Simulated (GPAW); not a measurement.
## GeS (puckered monolayer (GeS type)): G0W0 with GPAW, start to end

Wanted: ground state, empty states, screening and self-energy for GeS (puckered monolayer (GeS type)).

Method: LDA and many-body steps on it, plane waves, in GPAW 26.7.0.

Most raw output is cut from this account.

**1. Starting point**

The cell holds 4 atoms: 2 Ge and 2 S. Cell: a = 4.031 Å, b = 3.359 Å, c = 13.200 Å, α = 90.0°, β = 90.0°, γ = 90.0°. Vacuum lies along c.

Structure file:

```cif
data_structure
_symmetry_space_group_name_H-M 'P 1'
_symmetry_Int_Tables_number 1
_cell_length_a 4.0309
_cell_length_b 3.3591
_cell_length_c 13.2000
_cell_angle_alpha 90.000
_cell_angle_beta 90.000
_cell_angle_gamma 90.000
_cell_volume 178.73
loop_
_atom_site_label
_atom_site_type_symbol
_atom_site_fract_x
_atom_site_fract_y
_atom_site_fract_z
_atom_site_occupancy
Ge1 Ge 0.10000 0.00000 0.58482 1
S2 S 0.50000 0.50000 0.57125 1
Ge3 Ge 0.60000 0.50000 0.41518 1
S4 S 0.00000 0.00000 0.42875 1
```

The start is a generated structure, not a measured one.

**2. Relaxation**

This step: GPAW 26.7.0; DFT, LDA, plane waves, PAW.

A relaxation at this level of theory: leftover forces would pass straight into the levels.

File run.py:

```python
import json
import numpy as np
from gpaw.mpi import world
from ase import Atoms
from ase.constraints import FixSymmetry
from ase.filters import FrechetCellFilter
from ase.optimize import BFGS
from gpaw import GPAW, PW, FermiDirac

atoms = Atoms(['Ge', 'S', 'Ge', 'S'],
    cell=[[4.0308767100, 0.0000000000, 0.0000000000],
      [0.0000000000, 3.3590639250, 0.0000000000],
      [0.0000000000, 0.0000000000, 13.2000000000]],
    scaled_positions=[[0.1000000000, 0.0000000000, 0.5848248467],
      [0.5000000000, 0.5000000000, 0.5712528712],
      [0.6000000000, 0.5000000000, 0.4151751533],
      [0.0000000000, 0.0000000000, 0.4287471288]],
    pbc=(True, True, False))
atoms.set_constraint(FixSymmetry(atoms))
atoms.calc = GPAW(mode=PW(550),
    xc='LDA',
    kpts={'size': (8, 8, 1), 'gamma': True},
    occupations=FermiDirac(0.02),
    convergence={'density': 1e-5},
    txt='relax.txt')
steps = []
opt = BFGS(FrechetCellFilter(atoms, mask=[1, 1, 0, 0, 0, 1]), logfile='bfgs.log')
opt.attach(lambda: steps.append([atoms.get_potential_energy(), atoms.cell[:], atoms.positions.copy(), atoms.get_forces()]))
converged = opt.run(fmax=0.03, steps=50)
res = {'converged': bool(converged), 'steps': steps, 'cell': atoms.cell[:], 'frac': atoms.get_scaled_positions()}

if world.rank == 0:
    with open('result.json', 'w') as f:
        json.dump(res, f, default=lambda x: x.tolist())
```

Started as:

```
mpirun -n 4 gpaw python run.py
```

Run time: 3.4 min. Hardware: 4 MPI ranks of Arm Neoverse V1, shared host; peak memory 1.2 GiB.

The steps of the relaxation:

| step | energy less that of the first step (eV) | largest force (eV/Å) |
| --- | --- | --- |
| 1 | 0.0000 | 3.6694 |
| 2 | -0.6177 | 1.9084 |
| 3 | -0.9831 | 0.5421 |
| 4 | -1.0630 | 0.1116 |
| 5 | -1.0805 | 0.2113 |
| 6 | -1.0910 | 0.2857 |
| 7 | -1.1082 | 0.3157 |
| 8 | -1.1241 | 0.2363 |
| 9 | -1.1320 | 0.0968 |
| 10 | -1.1332 | 0.0508 |
| 11 | -1.1335 | 0.0494 |
| 12 | -1.1340 | 0.0561 |
| 13 | -1.1350 | 0.0736 |
| 14 | -1.1368 | 0.1062 |
| 15 | -1.1395 | 0.1365 |
| 16 | -1.1427 | 0.1448 |
| 17 | -1.1453 | 0.1264 |
| 18 | -1.1472 | 0.1005 |
| 19 | -1.1499 | 0.0668 |
| 20 | -1.1516 | 0.0159 |

The atoms that moved most (Å):

| atom | dx | dy | dz | length |
| --- | --- | --- | --- | --- |
| S2 | 0.048 | 0.000 | 0.208 | 0.214 |
| S4 | 0.048 | 0.000 | -0.208 | 0.214 |
| Ge1 | -0.048 | 0.000 | 0.080 | 0.094 |
| Ge3 | -0.048 | 0.000 | -0.080 | 0.094 |

The relaxed structure:

```xyz
4
Lattice="3.9311 0.0000 0.0000 0.0000 3.7195 0.0000 0.0000 0.0000 13.2000" Properties=species:S:1:pos:R:3
Ge    0.3449    0.0000    7.8002
S     2.0135    1.8598    7.7490
Ge    2.3105    1.8598    5.3998
S     0.0480    0.0000    5.4510
```

**3. Ground state**

The ground-state density comes first.

File run.py:

```python
import json
import numpy as np
from gpaw.mpi import world
from ase import Atoms
from gpaw import GPAW, PW, FermiDirac

atoms = Atoms(['Ge', 'S', 'Ge', 'S'],
    cell=[[3.9310587423, 0.0000000000, 0.0000000000],
      [0.0000000000, 3.7195259579, 0.0000000000],
      [0.0000000000, 0.0000000000, 13.2000000000]],
    scaled_positions=[[0.0877498439, 0.0000000000, 0.5909231879],
      [0.5122083599, 0.5000000000, 0.5870428936],
      [0.5877498439, 0.5000000000, 0.4090768121],
      [0.0122083599, 0.0000000000, 0.4129571064]],
    pbc=(True, True, False))
calc = GPAW(mode=PW(450),
    xc='LDA',
    kpts={'size': (8, 10, 1), 'gamma': True},
    occupations=FermiDirac(0.001),
    nbands=-8,
    convergence={'density': 1e-6, 'bands': -3},
    maxiter=100,
    txt='gs.txt')
atoms.calc = calc
res = {'energy': atoms.get_potential_energy()}
kpts = calc.get_ibz_k_points()
res['kpts'] = kpts
res['eigenvalues'] = [calc.get_eigenvalues(kpt=k) for k in range(len(kpts))]
res['n_electrons'] = calc.get_number_of_electrons()
calc.write('gs.gpw')

if world.rank == 0:
    with open('result.json', 'w') as f:
        json.dump(res, f, default=lambda x: x.tolist())
```

Started as:

```
mpirun -n 4 gpaw python run.py
```

Wall time 12 s (4 MPI ranks); peak memory 0.75 GiB; 46 s of CPU time.

Numbers from this step:

- total energy: -20.46 eV
- gap: 1.147 eV
- k of the valence top: 0.375, 0, 0
- k of the conduction bottom: 0, 0.4, 0
- least direct gap: 1.317 eV

The gap is indirect, with the least direct gap 0.17 eV higher.

**4. Empty states on the mesh, 6×6×1 mesh, 213 bands**

The sums over transitions need many empty states on a uniform mesh; this step solves for them.

File run.py:

```python
import json
import numpy as np
from gpaw.mpi import world
from gpaw import GPAW

calc = GPAW('gs.gpw').fixed_density(kpts={'size': (6, 6, 1), 'gamma': True},
    nbands=248,
    convergence={'bands': 213},
    txt='nscf.txt')
calc.write('full.gpw', mode='all')
res = {}
kpts = calc.get_ibz_k_points()
res['kpts'] = kpts
res['eigenvalues'] = [calc.get_eigenvalues(kpt=k) for k in range(len(kpts))]
res['n_electrons'] = calc.get_number_of_electrons()

if world.rank == 0:
    with open('result.json', 'w') as f:
        json.dump(res, f, default=lambda x: x.tolist())
```

Started as:

```
mpirun -n 4 gpaw python run.py
```

Wall time 2.3 min (4 MPI ranks); peak memory 1.2 GiB; 9.4 min of CPU time.

This step gave:

```
gap                                                           : 1.495 eV
k of the valence top                                          : 0.3333, 0, 0
k of the conduction bottom                                    : 0, 0, 0
least direct gap                                              : 1.674 eV
k points computed                                             : 16
lowest point of the top converged band, above the valence top : 56.8210 eV
```

On this mesh the gap is 1.495 eV. The earlier step found 1.147 eV, so this mesh misses an edge.

**5. Screening and self-energy, 6×6×1 mesh, 94 bands, screening to 36 eV**

Now the one-shot GW correction: screening in the RPA, then the self-energy of the levels asked for.

This step: G0W0 on LDA, plane waves, PAW.

File run.py:

```python
import json
import numpy as np
from gpaw.mpi import world
from gpaw.response.g0w0 import G0W0

gw = G0W0('full.gpw',
    filename='gw',
    kpts=[0, 8],
    bands=(8, 12),
    ecut=36,
    nbands=94,
    truncation='2D',
    integrate_gamma='sphere',
    q0_correction=True,
    frequencies={'type': 'nonlinear', 'domega0': 0.15, 'omega2': 15.0},
    eta=0.1,
    nblocksmax=True)
gw.calculate()
res = {mode: {k: v for k, v in r.items() if k != 'sigma_eskwn'}
       for mode, r in gw.all_results.items()}

if world.rank == 0:
    with open('result.json', 'w') as f:
        json.dump(res, f, default=lambda x: x.tolist())
```

Started as:

```
mpirun -n 4 gpaw python run.py
```

Run time: 59 s. Hardware: 4 MPI ranks; peak memory 1.6 GiB; 3.9 min of CPU time.

This step gave:

* G0W0 gap on the points computed: 1.996 eV
* least direct G0W0 gap on the computed points: 2.390 eV
* Z at the valence top: 0.7405
* Z at the conduction bottom: 0.7531
* starting gap on the mesh: 1.495 eV
* k of the valence top: 0.3333, 0, 0
* k of the conduction bottom: 0, 0, 0

The gap on the mesh goes from 1.50 eV to 2.00 eV, a correction of +0.50 eV. The start differs from the 1.15 eV found before because the two sample other k points.

Limits: finite bands, cutoff and mesh; no spin-orbit coupling. v1 is the top filled band, c1 the lowest empty one. Levels before and after the correction, in eV, zero at the valence-band top of each column:

|  | conduction bottom | valence top |
| --- | --- | --- |
| Kohn-Sham | 1.50 | 0.00 |
| G0W0 | 2.00 | 0.00 |

|  | level | energy (eV) |
| --- | --- | --- |
| Kohn-Sham | Γ v2 | -2.195 |
| Kohn-Sham | Γ v1 | -0.507 |
| Kohn-Sham | Γ c1 | 1.495 |
| Kohn-Sham | Γ c2 | 2.817 |
| Kohn-Sham | (0.333 0 0) v2 | -1.076 |
| Kohn-Sham | (0.333 0 0) v1 | 0.000 |
| Kohn-Sham | (0.333 0 0) c1 | 1.674 |
| Kohn-Sham | (0.333 0 0) c2 | 2.130 |
| G0W0 | Γ v2 | -2.495 |
| G0W0 | Γ v1 | -0.768 |
| G0W0 | Γ c1 | 1.996 |
| G0W0 | Γ c2 | 3.415 |
| G0W0 | (0.333 0 0) v2 | -1.319 |
| G0W0 | (0.333 0 0) v1 | 0.000 |
| G0W0 | (0.333 0 0) c1 | 2.390 |
| G0W0 | (0.333 0 0) c2 | 2.721 |

**6. Where the time went**

Times are wall times on 4 MPI ranks of Arm Neoverse V1, shared host, good to a factor of about two.

| step | time | share | memory (GiB) |
| --- | --- | --- | --- |
| relaxation | 3.4 min | 49 % | 1.2 |
| ground state | 12 s | 3 % | 0.75 |
| empty states on the mesh | 2.3 min | 34 % | 1.2 |
| screening and self-energy | 59 s | 14 % | 1.6 |

**7. Outcome**

| Property | Result |
| --- | --- |
| LDA gap | 1.15 eV, indirect |
| G0W0 gap on the mesh | 2.00 eV |
| G0W0 gap over the zone (rigid shift) | 1.65 eV |
| GW settings | 6×6×1 mesh, 94 bands, screening to 36 eV, full frequency, Hilbert transform |
| known limits | not at the basis limit; no spin-orbit coupling |

**Reading.** G0W0 moves the gap on the mesh from 1.50 eV to 2.00 eV (+0.50 eV), with Z of 0.74 and 0.75 at the edges. The mesh misses the band edges by 0.35 eV in all; a rigid shift gives 1.65 eV for the zone. Only 2 of the mesh's irreducible points were corrected, so a valley elsewhere could overtake. Bands and cutoff are finite, so the gap is not at the basis limit. The miss can reach some tenths of an eV and take either sign; the mesh is an error of its own. These stock PAW sets were not made for GW; the filled d or f shell of Ge lies in the frozen core, which bears on start and correction. In the G0W0 run levels were corrected at 2 k points alone, so a gap called «on the mesh» is the least over those, and an edge elsewhere would be missed. A denser mesh or path gives a starting gap of 1.15 eV: the GW mesh misses a band edge, so its gaps are not the fundamental one. Mesh or cutoff lie under what a gap needs, so these runs test behaviour and cost; their gaps are not to be quoted. The many-body steps are scalar-relativistic: spin-orbit coupling is not in them.

[Paths, hosts, dates, memory and timing lines, banners, echoed tables and standing remarks are left out of the program output.]

[Logs are printed without paths, hosts, clocks, repeated set-up lines and the standing remarks that a program may print on its own settings, such as how far it seeks lower states.]

[Runs of the session that timed out or met a known fault of the program may be left out.]

[Hosts, paths, dates, database ids (printed as entryN), source tags and the programs' standing remarks are cut or masked in the printed files.]
